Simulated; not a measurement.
# The arsenene bilayer (AB) under a gate, part 2 of 4

Aim: charge, voltage and capacitance of the arsenene bilayer (AB) in a field-effect set-up.

Plane-wave DFT, PBE-D3(BJ), built-in PAW.

So far. Step 2 (Relaxing the slab): The lattice constant a goes from 3.610 to 3.669 Å.

## Step 3: Gated layer, added electrons 0, start network

The slab is cut off from its images along the normal. A charged sheet stands for each gate, the layer takes the opposite charge, and a barrier ahead of the sheet keeps electrons from leaking to it. The uncharged case sets the zero; a dense mesh is needed because few carriers fill a small part of the zone.

The cell differs from the one that the last finished run ended in (c 42.600 → 40.725 Å).

File input.yaml:

```yaml
crystal:
  lattice:
    - [3.6692226213, 0.0, 0.0]
    - [-1.8346113107, 3.1776400022, 0.0]
    - [0.0, 0.0, 40.7245468443]
  atoms:
    - { symbol: As, position: [0.6666666667, 0.3333333333, 0.4395383469] }
    - { symbol: As, position: [0.3333333333, 0.6666666667, 0.4725795299] }
    - { symbol: As, position: [0.0, 0.0, 0.5274204701] }
    - { symbol: As, position: [0.6666666667, 0.3333333333, 0.5604616531] }
  periodic: [true, true, false]
  symmetry: { detect: true }
kpoints:
  mp_grid: { grid: [78, 78, 1] }
  band_path:
    path: [[0, 0, 0], [0.5, 0, 0], [0.33333333, 0.33333333, 0], [0, 0, 0]]
    npoints: 16
hamiltonian:
  xc: pbe
  dispersion: d3bj
scf:
  occupations: { method: fermi_dirac, width: 0.02585 }
  convergence: { dr2_threshold: 1.0e-10 }
output:
  forces: true
  eigenvalues: true
  dos: { projected: true, e_range: [-3, 3], de: 0.01 }
  write_potential: true
  write_density: true
  volumetric_format: npy
  elf: true
external_charges:
  - { charge: 0, barrier: 10, axis: 3, height: 25.825, sigma: 0.25 }
```

On the command line:

```bash
$ dft run input.yaml --threads 4 --pin off --max-ram 12288MiB --backend cpu --events-out ev --progress --plain --runs-dir out
```

Numbers of over 12 decimals in the logs are rounded to 6 here.

Log:

```text
[...]
Crystal: 4 atoms, lattice volume = 474.827 Å³
Basis set: ecut = 420 eV, 9245 PW (Γ), exchange–correlation on 50×50×576 points (8 copies of the dense FFT grid, shifted against one another)
Bands: 36, of which v1, the nominal top of the filled ones, is band 30 counted from 1 (29 counted from 0)
Symmetry: 6 space group operations
k-points: 547 of 6084 (time reversal used)
[...]
SCF iter   1: F=—  HF=-19425.650031 eV  |F-HF|=—  |Δ(HF+E_count)|=         —  Δρ=1.11e-3  dr2=1.46e-2  ethr=1.77e-3  ⟨swp⟩=16.2  Hψ=127538  notcnv=0  defer=13
[...]
SCF iter  11: F=-19425.642660 eV  HF=-19425.642660 eV  |F-HF|=5.35e-10  |Δ(HF+E_count)|=   1.01e-9  Δρ=5.40e-8  dr2=2.16e-11  ethr=1.00e-12  ⟨swp⟩=17.6  Hψ=166914  notcnv=0
SCF 1 converged in 11 iterations: F = -19425.642660 eV  dr2 = 2.16e-11
  Residual-converged pass: ⟨swp⟩=1.0  Hψ=21894  notcnv=0  max |occ|·‖R‖ = 7.1e-9 eV (tolerance 1.0e-8 eV)  dr2=2.16e-11  dr2_onsite=5.74e-12  max |Δocc| = 6.9e-13
[...]
NSCF: frozen V_eff on 49 k-points
WARN: The output density's exchange-correlation potential varies sharply where the density is thin. Do not read a vacuum level from v_tot or v_xc, or from such a field of the output density. On a cell that repeats whose density bears no net charge and no dipole along the vacuum's axis use v_es (v_loc + v_h of the components); under efield.dipole_correction with no amplitude use v_es + v_field, which holds any externa [...]
SCF converged after 11 iterations
Free energy (F): -19425.642660 eV
[...]
Internal energy: -19425.641987 eV  (E = F + TS)
E sigma→0 (E₀):  -19425.642324 eV
Entropy (-TS):   -0.000674 eV (-0.168 meV/atom)
Fermi energy:    -4.054173 eV
[...]
--- Forces (eV/Å), atoms and charges each counted from 1 ---
  atom   1  As     0.00000000    -0.00000000    -0.00301563
  atom   2  As     0.00000000    -0.00000000     0.00810912
  atom   3  As     0.00000000    -0.00000000    -0.01562132
  atom   4  As     0.00000000    -0.00000000    -0.03333705
  external charge   1     0.00000000     0.00000000     0.04386524
  max |Σ_I F_I| component, the external charges' with the atoms': 3.58e-7 eV/Å
--- Band table (eV; the first three rows and the last of 547) ---
  k-point 0: bands = [... 26 lower, -5.7760, -5.5902, -5.5902, -4.5074, -3.9143, -2.6415, -2.6415, -2.0336, ... 2 higher]
  k-point 1: bands = [... 26 lower, -5.7848, -5.6166, -5.5911, -4.4866, -3.8828, -2.6685, -2.6363, -2.0058, ... 2 higher]
  k-point 2: bands = [... 26 lower, -5.8098, -5.6893, -5.5950, -4.4300, -3.7968, -2.7344, -2.6209, -1.9374, ... 2 higher]
  k-point 546: bands = [... 26 lower, -8.0238, -7.4222, -7.4199, -6.7104, -2.8640, -2.8618, -1.8054, -0.0298, ... 2 higher]
```

Run time: 6.1 min. Hardware: 4 threads of Arm Neoverse V1, shared host; peak memory 5.5 GiB; 24 min of CPU time.

This step gave:

* energy at zero smearing: -19425.6423 eV
* gap along the path: 0.1016 eV
* smallest direct gap along the path: 0.5932 eV
* gap, the smaller of path and mesh: 0.09190 eV
* potential beyond the upper barrier and gate, less the barrier, from the Fermi level: 3.977 eV

Running mean over a fixed 2.7 Å (it still follows the layers) of the planar mean; beyond a gate it holds the 10 eV model barrier. Electron's electrostatic potential energy less the Fermi level against z:

| z (Å) | electron's electrostatic potential energy less the Fermi level (eV) |
| --- | --- |
| 4 | 4.13 |
| 5 | 4.13 |
| 6 | 4.13 |
| 7 | 4.13 |
| 8 | 4.13 |
| 9 | 4.13 |
| 10 | 4.13 |
| 11 | 4.13 |
| 12 | 4.13 |
| 13 | 4.13 |
| 14 | 4.13 |
| 15 | 4.05 |
| 16 | 3.00 |
| 17 | 0.297 |
| 18 | -2.90 |
| 19 | -3.36 |
| 20 | -2.34 |
| 21 | -2.73 |
| 22 | -3.63 |
| 23 | -2.29 |
| 24 | 1.12 |
| 25 | 5.40 |
| 26 | 9.61 |
| 27 | 13.2 |
| 28 | 14.0 |
| 29 | 14.0 |
| 30 | 14.0 |
| 31 | 14.0 |
| 32 | 14.0 |
| 33 | 14.0 |
| 34 | 14.0 |
| 35 | 14.0 |
| 36 | 14.0 |
| 37 | 14.0 |

The density of states has structure finer than the step of the table below, so its rows give means over 0.1 eV, whole bins alone (the curve runs from -3 to 2.04 eV). Peaks (eV: height): -1.95: 7.81, -1.83: 3.49, 0.80: 4.08, 0.92: 4.98, 1.41: 4.91, 1.66: 5.99, 2.01: 4.74.

The density of states by energy, zero at the Fermi level of the run, which the smearing sets inside the gap; means over each step:

| energy (eV) | density of states (states/eV a cell) |
| --- | --- |
| -2.9 | 4.74 |
| -2.8 | 3.02 |
| -2.7 | 2.43 |
| -2.6 | 2.18 |
| -2.5 | 2.02 |
| -2.4 | 2.02 |
| -2.3 | 2.06 |
| -2.2 | 2.10 |
| -2.1 | 2.65 |
| -2.0 | 3.41 |
| -1.9 | 3.39 |
| -1.8 | 2.71 |
| -1.7 | 1.94 |
| -1.6 | 1.81 |
| -1.5 | 1.65 |
| -1.4 | 1.54 |
| -1.3 | 1.06 |
| -1.2 | 0.776 |
| -1.1 | 0.623 |
| -1.0 | 0.533 |
| -0.9 | 0.475 |
| -0.8 | 0.431 |
| -0.7 | 0.397 |
| -0.6 | 0.368 |
| -0.5 | 0.347 |
| -0.4 | 0.386 |
| -0.3 | 0.396 |
| -0.2 | 0.444 |
| -0.1 | 0.749 |
| 0.0 | 0.0620 |
| 0.1 | 0.783 |
| 0.2 | 1.01 |
| 0.3 | 0.986 |
| 0.4 | 0.883 |
| 0.5 | 0.895 |
| 0.6 | 0.988 |
| 0.7 | 1.72 |
| 0.8 | 3.23 |
| 0.9 | 3.71 |
| 1.0 | 3.38 |
| 1.1 | 2.99 |
| 1.2 | 1.83 |
| 1.3 | 2.94 |
| 1.4 | 3.93 |
| 1.5 | 3.20 |
| 1.6 | 4.70 |
| 1.7 | 5.30 |
| 1.8 | 3.79 |
| 1.9 | 2.95 |

Projected DOS per atom over height of the atomic layer and energy from the Fermi level. Layers: As As As As from below.

Ten even steps from '0' (0.07 states/eV) to '9' (1.30 states/eV), each cell a mean:
```
7447
8778
6556
4334
6556
5435
1001
1001
0000
0000
0000
0000
0000
0000
1111
3223
4334
7447
4334
3333
4334
9669
```
Columns: height of the atomic layer (Å) from 17.9 to 22.8 (not evenly spaced); rows upwards: energy from the Fermi level (eV) from -2.98 to 2.02.

The electronic bands at the labelled points (eV, zero at the Fermi level of the run, which the smearing sets inside the gap):

| point | band 27 | band 28 | band 29 | band 30 | band 31 | band 32 | band 33 | band 34 |
| --- | --- | --- | --- | --- | --- | --- | --- | --- |
| Γ | -1.72 | -1.54 | -1.54 | -0.45 | 0.14 | 1.41 | 1.41 | 2.02 |
| halfway | -3.01 | -2.39 | -2.21 | -1.34 | 0.46 | 1.77 | 2.20 | 2.47 |
| M | -3.74 | -3.43 | -3.05 | -1.92 | 0.24 | 1.06 | 1.66 | 2.15 |
| halfway | -4.20 | -4.07 | -2.83 | -2.03 | 0.72 | 1.82 | 1.86 | 2.94 |
| K | -3.97 | -3.37 | -3.37 | -2.66 | 1.19 | 1.19 | 2.25 | 4.02 |
| halfway | -3.69 | -3.54 | -2.00 | -1.04 | 0.88 | 1.88 | 2.34 | 2.55 |
| Γ | -1.72 | -1.54 | -1.54 | -0.45 | 0.14 | 1.41 | 1.41 | 2.02 |

Valence density in the ca plane at fractional y = 0.333, with atoms of As within 0.2 Å of it. It is the smooth field of the valence electrons, not physical close to the nuclei.

Ten steps, logarithmic in the rise over the least value, from '0' (0 e/Å³) to '9' (21 e/Å³), each cell a mean:
```
00000000000000112222110000112222110000000000
00000000000000236642100000112465310000000000
00000000000001259973100000013798521000000000
00000000000001259973100000013799521000000000
00000000000001246742100000112576310000000000
00000000000000123322110000112232210000000000
00000000000000011111111111111111100000000000
00000000000000000111111111111110000000000000
00000000000000000111211111121110000000000000
00000000000000001111111111111111000000000000
```
Columns run along c (16.0 Å, from fractional 0.29 to 0.68 of the cell), rows up along a (3.7 Å). Atoms in or near the plane, at fractional coordinates: As at (0.44, 0.67), As at (0.56, 0.67).

ELF in the ca plane at fractional y = 0.333, with atoms of As within 0.2 Å of it. It is the smooth field of the valence electrons, not physical close to the nuclei.

Values, 6 rows by 16 columns, each cell a mean:
```
0.00 0.00 0.00 0.09 0.55 0.74 0.59 0.45 0.12 0.30 0.58 0.67 0.72 0.23 0.01 0.00
0.00 0.00 0.01 0.21 0.77 0.71 0.33 0.36 0.04 0.20 0.41 0.48 0.86 0.44 0.02 0.00
0.00 0.00 0.01 0.18 0.74 0.74 0.41 0.38 0.06 0.21 0.47 0.54 0.84 0.40 0.02 0.00
0.00 0.00 0.00 0.05 0.40 0.65 0.59 0.48 0.19 0.36 0.58 0.62 0.57 0.14 0.00 0.00
0.00 0.00 0.00 0.01 0.04 0.15 0.35 0.51 0.35 0.49 0.45 0.21 0.08 0.01 0.00 0.00
0.00 0.00 0.00 0.01 0.10 0.28 0.43 0.52 0.32 0.47 0.49 0.34 0.17 0.02 0.00 0.00
```
Columns run along c (16.0 Å, from fractional 0.29 to 0.68 of the cell), rows up along a (3.7 Å). Atoms in or near the plane, at fractional coordinates: As at (0.44, 0.67), As at (0.56, 0.67).

Electrostatic potential energy in the ca plane at fractional y = 0.333, with atoms of As within 0.2 Å of it. With pseudopotentials it is smooth inside the atoms' cores, unlike the true potential.

Ten even steps from '0' (-21 eV) to '9' (10 eV), each cell a mean:
```
66666666666666531124555665554211456666799999
66666666666666301202556666541021046666799999
66666666666665218930456666540497035666799999
66666666666665218930456666540498035666799999
66666666666665302302556666541032046666799999
66666666666666531024555665554101356666799999
66666666666666654444445555444445566666799999
66666666666666665554334554334556666666799999
66666666666666666554334554334556666666799999
66666666666666655554445555444555566666799999
```
Columns run along c (16.0 Å, from fractional 0.29 to 0.68 of the cell; values clipped at the 3rd and 97th percentile), rows up along a (3.7 Å). Atoms in or near the plane, at fractional coordinates: As at (0.44, 0.67), As at (0.56, 0.67).

The gap, the smaller of path and mesh, is 0.092 eV.

## Step 4: Gated layer, added electrons -1×10¹³ per cm²

Changes to input.yaml since step 3:

```diff
@@ -12,2 +12,3 @@
   symmetry: { detect: true }
+total_charge: 0.011659
 kpoints:
@@ -26,3 +27,2 @@
   eigenvalues: true
-  dos: { projected: true, e_range: [-3, 3], de: 0.01 }
   write_potential: true
@@ -30,4 +30,4 @@
   volumetric_format: npy
-  elf: true
 external_charges:
   - { charge: 0, barrier: 10, axis: 3, height: 25.825, sigma: 0.25 }
+  - { charge: -0.011659, axis: 3, height: 27.325, sigma: 0.42 }
```

Log:

```text
[...]
Crystal: 4 atoms, lattice volume = 474.827 Å³
Basis set: ecut = 420 eV, 9245 PW (Γ), exchange–correlation on 50×50×576 points (8 copies of the dense FFT grid, shifted against one another)
Bands: 36, of which v1, the nominal top of the filled ones, is band 30 counted from 1 (29 counted from 0)
Symmetry: 6 space group operations
k-points: 547 of 6084 (time reversal used)
[...]
SCF iter  11: F=-19425.592836 eV  HF=-19425.592836 eV  |F-HF|=1.96e-10  |Δ(HF+E_count)|=   1.26e-9  Δρ=7.36e-8  dr2=5.43e-11  ethr=1.00e-12  ⟨swp⟩=18.3  Hψ=147993  notcnv=0
SCF 1 converged in 11 iterations: F = -19425.592836 eV  dr2 = 5.43e-11
[...]
SCF converged after 11 iterations
Free energy (F): -19425.592836 eV
[...]
Internal energy: -19425.591926 eV  (E = F + TS)
E sigma→0 (E₀):  -19425.592381 eV
Entropy (-TS):   -0.000910 eV (-0.228 meV/atom)
Fermi energy:    -4.382045 eV
[...]
--- Forces (eV/Å), atoms and charges each counted from 1 ---
  atom   1  As     0.00000000     0.00000000     0.00039403
  atom   2  As     0.00000000     0.00000000     0.00798592
  atom   3  As     0.00000000    -0.00000000    -0.02280061
  atom   4  As     0.00000000    -0.00000000    -0.02509653
  external charge   1     0.00000000     0.00000000     0.04057306
  external charge   2     0.00000000     0.00000000    -0.00105578
  max |Σ_I F_I| component, the external charges' with the atoms': 9.84e-8 eV/Å
--- Band table (eV; the first three rows and the last of 547) ---
  k-point 0: bands = [... 26 lower, -6.0728, -5.8868, -5.8868, -4.7920, -4.2057, -2.9374, -2.9374, -2.3291, ... 2 higher]
  k-point 1: bands = [... 26 lower, -6.0815, -5.9130, -5.8878, -4.7713, -4.1743, -2.9643, -2.9322, -2.3013, ... 2 higher]
  k-point 2: bands = [... 26 lower, -6.1065, -5.9848, -5.8916, -4.7151, -4.0887, -3.0302, -2.9168, -2.2329, ... 2 higher]
  k-point 546: bands = [... 26 lower, -8.3157, -7.7176, -7.7137, -6.9997, -3.1551, -3.1489, -2.0935, -0.3205, ... 2 higher]
```

Run time: 5.7 min. Hardware: 4 threads; peak memory 5.4 GiB; 23 min of CPU time.

This step gave:

```yaml
energy_at_zero_smearing: -19425.5924 eV
potential_beyond_the_upper_barrier_and_gate_less_the_barrier_from_the_fermi_level: 4.610 eV
```

Electronic bands along the path, in eV, zero at the Fermi level:

| point | band 27 | band 28 | band 29 | band 30 | band 31 | band 32 | band 33 | band 34 |
| --- | --- | --- | --- | --- | --- | --- | --- | --- |
| Γ | -1.69 | -1.50 | -1.50 | -0.41 | 0.18 | 1.44 | 1.44 | 2.05 |
| halfway | -2.98 | -2.36 | -2.17 | -1.30 | 0.50 | 1.81 | 2.23 | 2.51 |
| M | -3.71 | -3.40 | -3.02 | -1.88 | 0.28 | 1.10 | 1.69 | 2.18 |
| halfway | -4.17 | -4.03 | -2.79 | -1.99 | 0.76 | 1.86 | 1.90 | 2.98 |
| K | -3.93 | -3.34 | -3.33 | -2.62 | 1.23 | 1.23 | 2.29 | 4.06 |
| halfway | -3.66 | -3.51 | -1.97 | -1.01 | 0.92 | 1.92 | 2.38 | 2.59 |
| Γ | -1.69 | -1.50 | -1.50 | -0.41 | 0.18 | 1.44 | 1.44 | 2.05 |

Against the uncharged case this takes -0.63 V.

## Step 5: Gated layer, added electrons -2×10¹³ per cm²

Changes to input.yaml since step 4:

```diff
@@ -12,3 +12,3 @@
   symmetry: { detect: true }
-total_charge: 0.011659
+total_charge: 0.023319
 kpoints:
@@ -32,2 +32,2 @@
   - { charge: 0, barrier: 10, axis: 3, height: 25.825, sigma: 0.25 }
-  - { charge: -0.011659, axis: 3, height: 27.325, sigma: 0.42 }
+  - { charge: -0.023319, axis: 3, height: 27.325, sigma: 0.42 }
```

Log:

```text
[...]
Crystal: 4 atoms, lattice volume = 474.827 Å³
Basis set: ecut = 420 eV, 9245 PW (Γ), exchange–correlation on 50×50×576 points (8 copies of the dense FFT grid, shifted against one another)
Bands: 36, of which v1, the nominal top of the filled ones, is band 30 counted from 1 (29 counted from 0)
Symmetry: 6 space group operations
k-points: 547 of 6084 (time reversal used)
[...]
--- Band table (eV; the first three rows and the last of 547) ---
  k-point 0: bands = [... 26 lower, -6.3709, -6.1842, -6.1842, -5.0784, -4.4977, -3.2344, -3.2344, -2.6258, ... 2 higher]
  k-point 1: bands = [... 26 lower, -6.3796, -6.2102, -6.1852, -5.0578, -4.4665, -3.2614, -3.2292, -2.5980, ... 2 higher]
  k-point 2: bands = [... 26 lower, -6.4046, -6.2812, -6.1891, -5.0019, -4.3813, -3.3273, -3.2138, -2.5295, ... 2 higher]
  k-point 546: bands = [... 26 lower, -8.6091, -8.0166, -8.0064, -7.2901, -3.4497, -3.4351, -2.3833, -0.6125, ... 2 higher]
[key lines of the parts left out:]
SCF converged after 11 iterations
Free energy (F): -19425.536202 eV
Fermi energy:    -4.696764 eV
```

Elapsed: 5.9 min, on 4 threads; peak memory 5.4 GiB.

Against the uncharged case this takes -1.26 V.

## Step 6: Gated layer, added electrons -4×10¹³ per cm²

Changes to input.yaml since step 5:

```diff
@@ -12,3 +12,3 @@
   symmetry: { detect: true }
-total_charge: 0.023319
+total_charge: 0.046638
 kpoints:
@@ -32,2 +32,2 @@
   - { charge: 0, barrier: 10, axis: 3, height: 25.825, sigma: 0.25 }
-  - { charge: -0.023319, axis: 3, height: 27.325, sigma: 0.42 }
+  - { charge: -0.046638, axis: 3, height: 27.325, sigma: 0.42 }
```

Log:

```text
[...]
Crystal: 4 atoms, lattice volume = 474.827 Å³
Basis set: ecut = 420 eV, 9245 PW (Γ), exchange–correlation on 50×50×576 points (8 copies of the dense FFT grid, shifted against one another)
Bands: 36, of which v1, the nominal top of the filled ones, is band 30 counted from 1 (29 counted from 0)
Symmetry: 6 space group operations
k-points: 547 of 6084 (time reversal used)
[...]
--- Band table (eV; the first three rows and the last of 547) ---
  k-point 0: bands = [... 26 lower, -6.9726, -6.7833, -6.7833, -5.6576, -5.0855, -3.8335, -3.8335, -3.2241, ... 2 higher]
  k-point 1: bands = [... 26 lower, -6.9813, -6.8086, -6.7843, -5.6371, -5.0546, -3.8604, -3.8283, -3.1962, ... 2 higher]
  k-point 2: bands = [... 26 lower, -7.0061, -6.8780, -6.7883, -5.5816, -4.9703, -3.9263, -3.8128, -3.1276, ... 2 higher]
  k-point 546: bands = [... 26 lower, -9.2013, -8.6194, -8.5968, -7.8753, -4.0441, -4.0125, -2.9681, -1.2018, ... 2 higher]
[key lines of the parts left out:]
SCF converged after 11 iterations
Free energy (F): -19425.402709 eV
Fermi energy:    -5.321185 eV
```

Wall time 5.9 min (4 threads); peak memory 5.4 GiB; 24 min of CPU time.

Electronic bands along the path, in eV, zero at the Fermi level:

| point | band 27 | band 28 | band 29 | band 30 | band 31 | band 32 | band 33 | band 34 |
| --- | --- | --- | --- | --- | --- | --- | --- | --- |
| Γ | -1.65 | -1.46 | -1.46 | -0.34 | 0.24 | 1.49 | 1.49 | 2.10 |
| halfway | -2.94 | -2.32 | -2.12 | -1.24 | 0.55 | 1.87 | 2.28 | 2.56 |
| M | -3.67 | -3.34 | -2.98 | -1.82 | 0.34 | 1.17 | 1.74 | 2.23 |
| halfway | -4.12 | -3.99 | -2.73 | -1.94 | 0.82 | 1.92 | 1.95 | 3.05 |
| K | -3.88 | -3.30 | -3.28 | -2.55 | 1.28 | 1.31 | 2.35 | 4.12 |
| halfway | -3.60 | -3.47 | -1.91 | -0.96 | 0.98 | 1.96 | 2.43 | 2.66 |
| Γ | -1.65 | -1.46 | -1.46 | -0.34 | 0.24 | 1.49 | 1.49 | 2.10 |

Against the uncharged case this takes -2.50 V.

## Step 7: Gated layer, added electrons -7×10¹³ per cm²

Changes to input.yaml since step 6:

```diff
@@ -12,3 +12,3 @@
   symmetry: { detect: true }
-total_charge: 0.046638
+total_charge: 0.081616
 kpoints:
@@ -32,2 +32,2 @@
   - { charge: 0, barrier: 10, axis: 3, height: 25.825, sigma: 0.25 }
-  - { charge: -0.046638, axis: 3, height: 27.325, sigma: 0.42 }
+  - { charge: -0.081616, axis: 3, height: 27.325, sigma: 0.42 }
```

Log:

```text
[...]
Crystal: 4 atoms, lattice volume = 474.827 Å³
Basis set: ecut = 420 eV, 9245 PW (Γ), exchange–correlation on 50×50×576 points (8 copies of the dense FFT grid, shifted against one another)
Bands: 36, of which v1, the nominal top of the filled ones, is band 30 counted from 1 (29 counted from 0)
Symmetry: 6 space group operations
k-points: 547 of 6084 (time reversal used)
[...]
--- Band table (eV; the first three rows and the last of 547) ---
  k-point 0: bands = [... 26 lower, -7.8896, -7.6924, -7.6924, -6.5425, -5.9763, -4.7450, -4.7450, -4.1339, ... 2 higher]
  k-point 1: bands = [... 26 lower, -7.8981, -7.7168, -7.6936, -6.5221, -5.9462, -4.7719, -4.7398, -4.1060, ... 2 higher]
  k-point 2: bands = [... 26 lower, -7.9227, -7.7833, -7.6979, -6.4668, -5.8636, -4.8378, -4.7243, -4.0374, ... 2 higher]
  k-point 546: bands = [... 26 lower, -10.1032, -9.5361, -9.4946, -8.7639, -4.9489, -4.8916, -3.8587, -2.0989, ... 2 higher]
[key lines of the parts left out:]
SCF converged after 11 iterations
Free energy (F): -19425.151384 eV
Fermi energy:    -6.278472 eV
```

Wall time 5.9 min (4 threads); peak memory 5.4 GiB; 23 min of CPU time.

Electronic bands along the path, in eV, zero at the Fermi level:

| point | band 27 | band 28 | band 29 | band 30 | band 31 | band 32 | band 33 | band 34 |
| --- | --- | --- | --- | --- | --- | --- | --- | --- |
| Γ | -1.61 | -1.41 | -1.41 | -0.26 | 0.30 | 1.53 | 1.53 | 2.14 |
| halfway | -2.90 | -2.27 | -2.06 | -1.17 | 0.61 | 1.94 | 2.33 | 2.61 |
| M | -3.63 | -3.28 | -2.93 | -1.76 | 0.40 | 1.24 | 1.79 | 2.28 |
| halfway | -4.07 | -3.93 | -2.67 | -1.88 | 0.88 | 1.98 | 2.02 | 3.12 |
| K | -3.82 | -3.26 | -3.22 | -2.49 | 1.33 | 1.39 | 2.42 | 4.18 |
| halfway | -3.54 | -3.42 | -1.84 | -0.90 | 1.04 | 2.01 | 2.49 | 2.73 |
| Γ | -1.61 | -1.41 | -1.41 | -0.26 | 0.30 | 1.53 | 1.53 | 2.14 |

Against the uncharged case this takes -4.40 V.

(Continued in part 3 of 4.)

[Logs are printed without paths, hosts, clocks, repeated set-up lines and the standing remarks that a program may print on its own settings, such as how far it seeks lower states.]

[Hosts, paths, dates, database ids (printed as entryN), source tags and the programs' standing remarks are cut or masked in the printed files.]

[Maps of the electrostatic potential energy from the program leave out the sawtooth potential of an applied field or a dipole correction, so their vacuum need not be flat; planar profiles and work functions include it.]
